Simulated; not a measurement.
# Thickness series of a TiB2/Be2C/TiB2 junction, part 4 of 6

Wanted: T(E), the conductance and its decay constant for TiB2/Be2C/TiB2. Both electrodes are TiB2 AlB2(0001); the barrier is Be2C fluorite(111) (whole trilayers). In the first transport cell, after relaxation, the nearest pair of electrode and barrier is B–C at 1.99 Å, along the normal, at the lower face and B–C at 1.99 Å, along the normal, at the upper one. All share a net of side 3.03 Å, which strains the lower electrode by +0.0 % and the barrier by -1.0 %, against typed lattice constants near PBE's. The first steps treat the bulk electrodes alone.

PBE DFT, plane waves, PAW files (the session's first sound run).

So far, transmission at the Fermi level (a spin, zone mean): step 4 (T(E) of the junction) 0.0425. Also channels of the lower lead: step 4 0.271.

### Step 5. Conductance on a fine mesh, atomic planes in the barrier 6, gap between the electrodes 6.81 Å

Level of this step: PBE DFT, plane waves, PAW files; ballistic transmission by layer matching between semi-infinite leads.

System of this step: TiB2/Be2C/TiB2. The cell holds 52 atoms: 32 B, 14 Ti, 4 Be and 2 C. Its edges and angles: a = 3.030 Å, b = 3.030 Å, c = 65.914 Å, α = 90.0°, β = 90.0°, γ = 120.0°. Regions: left electrode, 23 atoms (16 B and 7 Ti); barrier, 6 atoms (4 Be and 2 C); right electrode, 23 atoms (16 B and 7 Ti). Vacuum lies along c.

The conductance needs T(E) within ten thermal energies of the Fermi level, on steps under 1.5 kT, and a finer mesh (30×30), since the current can rest on few wavevectors.

Input file input.yaml:

```yaml
crystal:
  lattice:
    - [3.03, 0.0, 0.0]
    - [-1.515, 2.6240569735, 0.0]
    - [0.0, 0.0, 65.914130392]
  atoms:
    - { symbol: B, position: [0.33333333, 0.66666667, 0.1061987765] }
    - { symbol: B, position: [0.66666667, 0.33333333, 0.1061987765] }
    - { symbol: Ti, position: [0.0, 0.0, 0.1306663555] }
    - { symbol: B, position: [0.33333333, 0.66666667, 0.1551339346] }
    - { symbol: B, position: [0.66666667, 0.33333333, 0.1551339346] }
    - { symbol: Ti, position: [0.0, 0.0, 0.1796015137] }
    - { symbol: B, position: [0.33333333, 0.66666667, 0.2040690928] }
    - { symbol: B, position: [0.66666667, 0.33333333, 0.2040690928] }
    - { symbol: Ti, position: [0.0, 0.0, 0.2285366718] }
    - { symbol: B, position: [0.33333333, 0.66666667, 0.2530042509] }
    - { symbol: B, position: [0.66666667, 0.33333333, 0.2530042509] }
    - { symbol: Ti, position: [0.0, 0.0, 0.27747183] }
    - { symbol: B, position: [0.33333333, 0.66666667, 0.301939409] }
    - { symbol: B, position: [0.66666667, 0.33333333, 0.301939409] }
    - { symbol: Ti, position: [0.0, 0.0, 0.3264069881] }
    - { symbol: B, position: [0.33333333, 0.66666667, 0.3508745672] }
    - { symbol: B, position: [0.66666667, 0.33333333, 0.3508745672] }
    - { symbol: Ti, position: [0.0, 0.0, 0.3753421462] }
    - { symbol: B, position: [0.33333333, 0.66666667, 0.3998097253] }
    - { symbol: B, position: [0.66666667, 0.33333333, 0.3998097253] }
    - { symbol: Ti, position: [0.0, 0.0, 0.4242773044] }
    - { symbol: B, position: [0.33333333, 0.66666667, 0.450835563] }
    - { symbol: B, position: [0.66666667, 0.33333333, 0.4458051538] }
    - { symbol: Be, position: [0.0, 0.0, 0.4700353829] }
    - { symbol: C, position: [0.33333333, 0.66666667, 0.4810692079] }
    - { symbol: Be, position: [0.66666667, 0.33333333, 0.4902069127] }
    - { symbol: Be, position: [0.33333333, 0.66666667, 0.5097930882] }
    - { symbol: C, position: [0.66666667, 0.33333333, 0.5189307949] }
    - { symbol: Be, position: [0.0, 0.0, 0.52996462] }
    - { symbol: B, position: [0.33333333, 0.66666667, 0.5541948483] }
    - { symbol: B, position: [0.66666667, 0.33333333, 0.5491644383] }
    - { symbol: Ti, position: [0.0, 0.0, 0.5757226956] }
    - { symbol: B, position: [0.33333333, 0.66666667, 0.6001902747] }
    - { symbol: B, position: [0.66666667, 0.33333333, 0.6001902747] }
    - { symbol: Ti, position: [0.0, 0.0, 0.6246578538] }
    - { symbol: B, position: [0.33333333, 0.66666667, 0.6491254328] }
    - { symbol: B, position: [0.66666667, 0.33333333, 0.6491254328] }
    - { symbol: Ti, position: [0.0, 0.0, 0.6735930119] }
    - { symbol: B, position: [0.33333333, 0.66666667, 0.698060591] }
    - { symbol: B, position: [0.66666667, 0.33333333, 0.698060591] }
    - { symbol: Ti, position: [0.0, 0.0, 0.72252817] }
    - { symbol: B, position: [0.33333333, 0.66666667, 0.7469957491] }
    - { symbol: B, position: [0.66666667, 0.33333333, 0.7469957491] }
    - { symbol: Ti, position: [0.0, 0.0, 0.7714633282] }
    - { symbol: B, position: [0.33333333, 0.66666667, 0.7959309072] }
    - { symbol: B, position: [0.66666667, 0.33333333, 0.7959309072] }
    - { symbol: Ti, position: [0.0, 0.0, 0.8203984863] }
    - { symbol: B, position: [0.33333333, 0.66666667, 0.8448660654] }
    - { symbol: B, position: [0.66666667, 0.33333333, 0.8448660654] }
    - { symbol: Ti, position: [0.0, 0.0, 0.8693336445] }
    - { symbol: B, position: [0.33333333, 0.66666667, 0.8938012235] }
    - { symbol: B, position: [0.66666667, 0.33333333, 0.8938012235] }
kpoints:
  mp_grid: { grid: [12, 12, 1] }
scf:
  occupations: { method: fermi_dirac, width: 0.1 }
  max_iter: 150
hamiltonian:
  xc: pbe
output:
  transmission:
    kmesh: [30, 30]
    e_range: [-0.26, 0.27]
    de: 0.0375
    leads: [[9, 12], [40, 43]]
```

Launch:

```sh
$ dft run input.yaml --threads 4 --pin off --max-ram 12288MiB --backend cpu --events-out ev --progress --plain --runs-dir out
```

Numbers of over 12 decimals in the logs are rounded to 6 here.

Output:

```text
[...]
Crystal: 52 atoms, lattice volume = 524.076 Å³
Basis set: ecut = 420 eV, 10109 PW (Γ)
Bands: 192, of which v1, the nominal top of the filled ones, is band 140 counted from 1 (139 counted from 0)
Symmetry: 12 space group operations
[...]
k-points: 19 of 144
[...]
SCF iter   1: F=—  HF=-40897.305820 eV  |F-HF|=—  |Δ(HF+E_count)|=         —  Δρ=4.71e-3  dr2=2.21e0  ethr=1.77e-3  ⟨swp⟩=7.8  Hψ=17607  notcnv=0  defer=81
[...]
SCF iter  10: F=-40897.226409 eV  HF=-40897.226409 eV  |F-HF|=8.07e-9  |Δ(HF+E_count)|=   6.40e-9  Δρ=9.24e-7  dr2=1.28e-8  ethr=3.57e-11  ⟨swp⟩=14.6  Hψ=12201  notcnv=0
SCF 1 converged in 10 iterations: F = -40897.226409 eV  dr2 = 1.28e-8
[...]
transmission: 368 of 3640 steps passed
transmission: 728 of 3640 steps passed
[...]
transmission: 3640 of 3640 steps passed
SCF converged after 10 iterations
Free energy (F): -40897.226409 eV
[...]
Internal energy: -40896.857649 eV  (E = F + TS)
E sigma→0 (E₀):  -40897.042029 eV
Entropy (-TS):   -0.368760 eV (-7.092 meV/atom)
Fermi energy:    10.467882 eV
[...]
--- Band table (eV; the first three rows and the last of 19) ---
  k-point 0: bands = [... 136 lower, 10.5874, 10.6103, 10.6103, 10.6175, 10.6175, 10.8023, 10.8539, 10.8539, ... 48 higher]
  k-point 1: bands = [... 136 lower, 10.5938, 10.5954, 10.9066, 10.9102, 10.9409, 10.9453, 11.0123, 11.1609, ... 48 higher]
  k-point 2: bands = [... 136 lower, 9.9891, 9.9906, 10.6998, 10.8746, 10.8746, 11.2077, 11.2774, 11.2797, ... 48 higher]
  k-point 18: bands = [... 136 lower, 9.3144, 9.3144, 10.8151, 10.8151, 10.8151, 10.8151, 11.6479, 11.6479, ... 48 higher]
--- Transmission ---
  basis      : 73 plane waves across, 40 finite elements along
  points     : 91, standing for a mesh of 30 x 30
  filling    : by the input's occupations and mesh, since the crystals that have channels conduct as metals do. If one of these is a semiconductor, that mesh has misplaced its level
[...]
filled         : 82.0 meV under the level at which it is neutral
    channels       : 2.366667e-1 a spin
    conductance    : 2.1537e14 S/m² at 300 K; may be off by some 0.0 % by where its bands' edges are placed, 29.4 % from the k-mesh, 45.5 % from the distance to neutral
    slowest decay  : 0.0099 /Å at (0.3333, 0.1667)
[...]
filled         : 82.0 meV under the level at which it is neutral
    channels       : 2.366667e-1 a spin
[...]
slowest decay  : 0.0099 /Å at (0.3333, 0.1667)
  junction   : crystal 0 to crystal 1, 20.01 to 45.90 Å
    transmission   : 5.197861e-2 a spin
    conductance    : 5.4077e13 S/m² at 300 K (5.5505e13 on every other point, 5.3749e13 on every other energy)
    error estimate : 0.6 % from the energy spacing and 0.7 % from band edges of the leads and from resonances (wavevectors taken as independent; lower de), 21.8 % from the k-mesh, 17.0 % from the steps of its leads' Hamiltonians or their offsets (lay more layers), 3.7 % from the distance to neutral
    resistance     : 1.3850e-2 Ω µm² beyond half of each lead's own
```

It took 94 s on 4 threads of Arm Neoverse V2, shared host; peak memory 3.5 GiB.

This step gave:

* free energy: -40897.2264 eV
* Fermi energy: 10.47 eV
* transmission at the Fermi level (a spin, zone mean): 0.05198
* channels of the lower lead: 0.2367
* channels of the upper lead: 0.2367
* potential step in the lower lead: 21.2 meV
* ballistic conductance of the lower lead: 2.15e14 S/m²
* potential step in the upper lead: 21.2 meV
* ballistic conductance of the upper lead: 2.15e14 S/m²
* junction conductance: 5.41e13 S/m²
* error estimates by source, in the log's order: 0.6, 0.7, 21.8, 17, 3.7 %
* resistance-area product beyond the leads: 0.01385 Ω um²

One spin. The transmission, zone mean by energy, zero at the Fermi level:

```csv
energy (eV),"transmission, zone mean"
-0.260,0.0656
-0.223,0.0602
-0.185,0.0607
-0.147,0.0687
-0.110,0.0708
-0.072,0.0595
-0.035,0.0547
0.003,0.0520
0.040,0.0559
0.077,0.0598
0.115,0.0537
0.152,0.0535
0.190,0.0495
0.228,0.0509
0.265,0.0540
```

One spin. The open channels, zone mean, lower lead = upper lead by energy, zero at the Fermi level:

```csv
energy (eV),"open channels, zone mean, lower lead = upper lead"
-0.260,0.208
-0.223,0.174
-0.185,0.161
-0.147,0.174
-0.110,0.203
-0.072,0.17
-0.035,0.137
0.003,0.237
0.040,0.283
0.077,0.33
0.115,0.357
0.152,0.343
0.190,0.423
0.228,0.403
0.265,0.483
```

Transmission over k1 and k2. At 0.0025 eV from the Fermi level.

Ten even steps from '_' (0.00) to '@' (1.01), each cell a mean:
```
________________________________________::__________..______
________________________________________--____________....__
________________________________________::________________..
____________________________________________________________
______________________..____________________________________
____________________________________________________________
________________________::__________________________........
______________..__________--__________..______________....__
__________________::__..--%%##--....::______________________
______________________--%%@@@@@@%%**________________________
________________________--@@@@@@@@%%..______________________
__________________________##%%@@@@@@%%..____________________
________________________..::--++%%%%==::__..________________
______________________..________..++__________..____________
__..::::..__________..______________..______________________
____________________________________..______________________
______________________________________..____________________
____________________________________________________________
__..________________..______________________________________
____::______________--______________________________________
______....__________--______________________________________
____________________________________________________________
```
Columns: k1 (b1) from -0.5 to 0.467; rows upwards: k2 (b2) from -0.5 to 0.467.

G = 5.4e13 S/m² (1/G = 0.0185 Ω µm²). The largest error estimate is 22 %, from the mesh across the current. In the worse lead the potential repeats within 21 meV, which the program lets pass, though it still puts 17 % of error on the junction's conductance through them. By hand, Landauer's formula with T at one energy: G = (e²/h) ΣT / A = 3.874e-5 S × 0.104 / 7.951 Å² = 5.1e13 S/m², with T summed over both spins. The printed value averages T over the Fermi window and is 1.1 times this.

### Step 6. Conductance, 55 atoms

System of this step: TiB2/Be2C/TiB2. The cell holds 55 atoms: 32 B, 14 Ti, 6 Be and 3 C. Cell: a = 3.030 Å, b = 3.030 Å, c = 68.427 Å, α = 90.0°, β = 90.0°, γ = 120.0°. Regions: left electrode, 23 atoms (16 B and 7 Ti); barrier, 9 atoms (6 Be and 3 C); right electrode, 23 atoms (16 B and 7 Ti). Vacuum lies along c.

Barrier layers are added or taken out in the middle, and the relaxed faces stay.

Input file input.yaml:

```yaml
crystal:
  lattice:
    - [3.03, 0.0, 0.0]
    - [-1.515, 2.6240569735, 0.0]
    - [0.0, 0.0, 68.4274671844]
  atoms:
    - { symbol: B, position: [0.33333333, 0.66666667, 0.1022981017] }
    - { symbol: B, position: [0.66666667, 0.33333333, 0.1022981017] }
    - { symbol: Ti, position: [0.0, 0.0, 0.1258669881] }
    - { symbol: B, position: [0.33333333, 0.66666667, 0.1494358744] }
    - { symbol: B, position: [0.66666667, 0.33333333, 0.1494358744] }
    - { symbol: Ti, position: [0.0, 0.0, 0.1730047608] }
    - { symbol: B, position: [0.33333333, 0.66666667, 0.1965736471] }
    - { symbol: B, position: [0.66666667, 0.33333333, 0.1965736471] }
    - { symbol: Ti, position: [0.0, 0.0, 0.2201425335] }
    - { symbol: B, position: [0.33333333, 0.66666667, 0.2437114198] }
    - { symbol: B, position: [0.66666667, 0.33333333, 0.2437114198] }
    - { symbol: Ti, position: [0.0, 0.0, 0.2672803062] }
    - { symbol: B, position: [0.33333333, 0.66666667, 0.2908491925] }
    - { symbol: B, position: [0.66666667, 0.33333333, 0.2908491925] }
    - { symbol: Ti, position: [0.0, 0.0, 0.3144180789] }
    - { symbol: B, position: [0.33333333, 0.66666667, 0.3379869652] }
    - { symbol: B, position: [0.66666667, 0.33333333, 0.3379869652] }
    - { symbol: Ti, position: [0.0, 0.0, 0.3615558516] }
    - { symbol: B, position: [0.33333333, 0.66666667, 0.3851247379] }
    - { symbol: B, position: [0.66666667, 0.33333333, 0.3851247379] }
    - { symbol: Ti, position: [0.0, 0.0, 0.4086936243] }
    - { symbol: B, position: [0.33333333, 0.66666667, 0.4342763996] }
    - { symbol: B, position: [0.66666667, 0.33333333, 0.429430757] }
    - { symbol: Be, position: [0.0, 0.0, 0.4527710113] }
    - { symbol: C, position: [0.33333333, 0.66666667, 0.4633995645] }
    - { symbol: Be, position: [0.66666667, 0.33333333, 0.472201642] }
    - { symbol: Be, position: [0.33333333, 0.66666667, 0.4910684184] }
    - { symbol: C, position: [0.66666667, 0.33333333, 0.5000000009] }
    - { symbol: Be, position: [0.0, 0.0, 0.5089315826] }
    - { symbol: Be, position: [0.66666667, 0.33333333, 0.5277983588] }
    - { symbol: C, position: [0.0, 0.0, 0.5366004382] }
    - { symbol: Be, position: [0.33333333, 0.66666667, 0.5472289915] }
    - { symbol: B, position: [0.66666667, 0.33333333, 0.5705692449] }
    - { symbol: B, position: [0.0, 0.0, 0.5657236016] }
    - { symbol: Ti, position: [0.33333333, 0.66666667, 0.5913063757] }
    - { symbol: B, position: [0.66666667, 0.33333333, 0.6148752621] }
    - { symbol: B, position: [0.0, 0.0, 0.6148752621] }
    - { symbol: Ti, position: [0.33333333, 0.66666667, 0.6384441484] }
    - { symbol: B, position: [0.66666667, 0.33333333, 0.6620130348] }
    - { symbol: B, position: [0.0, 0.0, 0.6620130348] }
    - { symbol: Ti, position: [0.33333333, 0.66666667, 0.6855819211] }
    - { symbol: B, position: [0.66666667, 0.33333333, 0.7091508075] }
    - { symbol: B, position: [0.0, 0.0, 0.7091508075] }
    - { symbol: Ti, position: [0.33333333, 0.66666667, 0.7327196938] }
    - { symbol: B, position: [0.66666667, 0.33333333, 0.7562885802] }
    - { symbol: B, position: [0.0, 0.0, 0.7562885802] }
    - { symbol: Ti, position: [0.33333333, 0.66666667, 0.7798574665] }
    - { symbol: B, position: [0.66666667, 0.33333333, 0.8034263529] }
    - { symbol: B, position: [0.0, 0.0, 0.8034263529] }
    - { symbol: Ti, position: [0.33333333, 0.66666667, 0.8269952392] }
    - { symbol: B, position: [0.66666667, 0.33333333, 0.8505641256] }
    - { symbol: B, position: [0.0, 0.0, 0.8505641256] }
    - { symbol: Ti, position: [0.33333333, 0.66666667, 0.8741330119] }
    - { symbol: B, position: [0.66666667, 0.33333333, 0.8977018983] }
    - { symbol: B, position: [0.0, 0.0, 0.8977018983] }
kpoints:
  mp_grid: { grid: [12, 12, 1] }
scf:
  occupations: { method: fermi_dirac, width: 0.1 }
  max_iter: 150
hamiltonian:
  xc: pbe
output:
  transmission:
    kmesh: [30, 30]
    e_range: [-0.26, 0.27]
    de: 0.0375
    leads: [[9, 12], [43, 46]]
```

Output:

```text
[...]
Crystal: 55 atoms, lattice volume = 544.059 Å³
Basis set: ecut = 420 eV, 10525 PW (Γ)
Bands: 199, of which v1, the nominal top of the filled ones, is band 144 counted from 1 (143 counted from 0)
Symmetry: 12 space group operations
[...]
k-points: 19 of 144
[...]
SCF iter   1: F=—  HF=-41334.455583 eV  |F-HF|=—  |Δ(HF+E_count)|=         —  Δρ=4.98e-3  dr2=2.02e0  ethr=1.77e-3  ⟨swp⟩=8.8  Hψ=19308  notcnv=0  defer=90
[...]
SCF iter  10: F=-41334.349643 eV  HF=-41334.349643 eV  |F-HF|=5.07e-8  |Δ(HF+E_count)|=   5.17e-9  Δρ=1.25e-6  dr2=6.02e-8  ethr=3.47e-11  ⟨swp⟩=16.8  Hψ=16379  notcnv=0
SCF 1 converged in 10 iterations: F = -41334.349643 eV  dr2 = 6.02e-8
[...]
transmission: 395 of 3913 steps passed
transmission: 790 of 3913 steps passed
[...]
transmission: 3913 of 3913 steps passed
SCF converged after 10 iterations
Free energy (F): -41334.349643 eV
[...]
Internal energy: -41333.956321 eV  (E = F + TS)
E sigma→0 (E₀):  -41334.152982 eV
Entropy (-TS):   -0.393323 eV (-7.151 meV/atom)
Fermi energy:    10.452480 eV
[...]
--- Band table (eV; the first three rows and the last of 19) ---
  k-point 0: bands = [... 140 lower, 10.5977, 10.5977, 10.6018, 10.6018, 10.6057, 10.7790, 10.8524, 10.8524, ... 51 higher]
  k-point 1: bands = [... 140 lower, 10.5804, 10.5819, 10.8985, 10.8997, 10.9294, 10.9312, 11.0946, 11.1458, ... 51 higher]
  k-point 2: bands = [... 140 lower, 9.9754, 9.9768, 10.8593, 10.8594, 10.8738, 11.1143, 11.2689, 11.2696, ... 51 higher]
  k-point 18: bands = [... 140 lower, 9.2846, 9.4483, 10.7997, 10.7997, 10.7997, 10.7997, 11.6166, 11.6166, ... 51 higher]
--- Transmission ---
  basis      : 73 plane waves across, 43 finite elements along
  points     : 91, standing for a mesh of 30 x 30
[...]
filled         : 83.2 meV under the level at which it is neutral
    channels       : 2.366667e-1 a spin
[...]
slowest decay  : 0.0112 /Å at (0.3333, 0.1667)
[...]
filled         : 83.2 meV under the level at which it is neutral
    channels       : 2.366667e-1 a spin
[...]
slowest decay  : 0.0112 /Å at (0.3333, 0.1667)
  junction   : crystal 0 to crystal 1, 20.01 to 48.42 Å
    transmission   : 2.663381e-2 a spin
[...]
resistance     : 3.1808e-2 Ω µm² beyond half of each lead's own
```

Run time: 1.7 min. Hardware: 4 threads; peak memory 3.7 GiB.

This step gave:

```
free energy                                         : -41334.3496 eV
Fermi energy                                        : 10.45 eV
transmission at the Fermi level (a spin, zone mean) : 0.02663
potential step in the lower lead                    : 20.7 meV
ballistic conductance of the lower lead             : 2.14e14 S/m²
potential step in the upper lead                    : 20.7 meV
ballistic conductance of the upper lead             : 2.14e14 S/m²
junction conductance                                : 2.74e13 S/m²
error estimates by source, in the log's order       : 2, 1.2, 12.7, 18, 3.7 %
resistance-area product beyond the leads            : 0.03181 Ω um²
```

One spin. Transmission, zone mean against energy, zero at the Fermi level:

```csv
energy (eV),"transmission, zone mean"
-0.260,0.0359
-0.223,0.0332
-0.185,0.0336
-0.147,0.0351
-0.110,0.0394
-0.072,0.0315
-0.035,0.0286
0.003,0.0266
0.040,0.0257
0.077,0.0273
0.115,0.0356
0.152,0.0237
0.190,0.0200
0.228,0.0194
0.265,0.0197
```

One spin. The open channels, zone mean, lower lead = upper lead by energy, zero at the Fermi level:

```
energy (eV)  open channels, zone mean, lower lead = upper lead
     -0.260                                              0.194
     -0.223                                              0.174
     -0.185                                              0.161
     -0.147                                              0.174
     -0.110                                              0.203
     -0.072                                               0.17
     -0.035                                              0.137
      0.003                                              0.237
      0.040                                              0.283
      0.077                                               0.33
      0.115                                              0.383
      0.152                                              0.343
      0.190                                              0.423
      0.228                                              0.403
      0.265                                              0.483
```

Transmission over k1 and k2. At 0.0025 eV from the Fermi level.

Ten even steps from '0' (0.000) to '9' (0.647), each cell a mean:
```
000000000000000000000000000000
000000000000000000000000000000
000000000000000000000000000000
000000000000000000000000000000
000000000000000000000000000000
000000000000000000000000000000
000000000000100000000000000000
000000000000020000000000000000
000000000100577510100000000000
000000000002799985000000000000
000000000000599999300000000000
000000000000069999710000000000
000000000000013788610000000000
000000000000000014000000000000
000000000000000000000000000000
000000000000000000000000000000
000000000000000000000000000000
000000000000000000000000000000
000000000000000000000000000000
000000000000000000000000000000
000000000000000000000000000000
000000000000000000000000000000
```
Columns: k1 (b1) from -0.5 to 0.467; rows upwards: k2 (b2) from -0.5 to 0.467.

G = 2.7e13 S/m² (1/G = 0.0365 Ω µm²), 0.51 times the step before of this kind. The largest error estimate is 18 %, from the leads' potential steps. In the worse lead the potential repeats within 21 meV, which the program lets pass, though it still puts 18 % of error on the junction's conductance through them.

(Part 4 of 6 ends here.)

[Logs are printed without paths, hosts, clocks, repeated set-up lines and the standing remarks that a program may print on its own settings, such as how far it seeks lower states.]

[Hosts, paths, dates, database ids (printed as entryN), source tags and the programs' standing remarks are cut or masked in the printed files.]
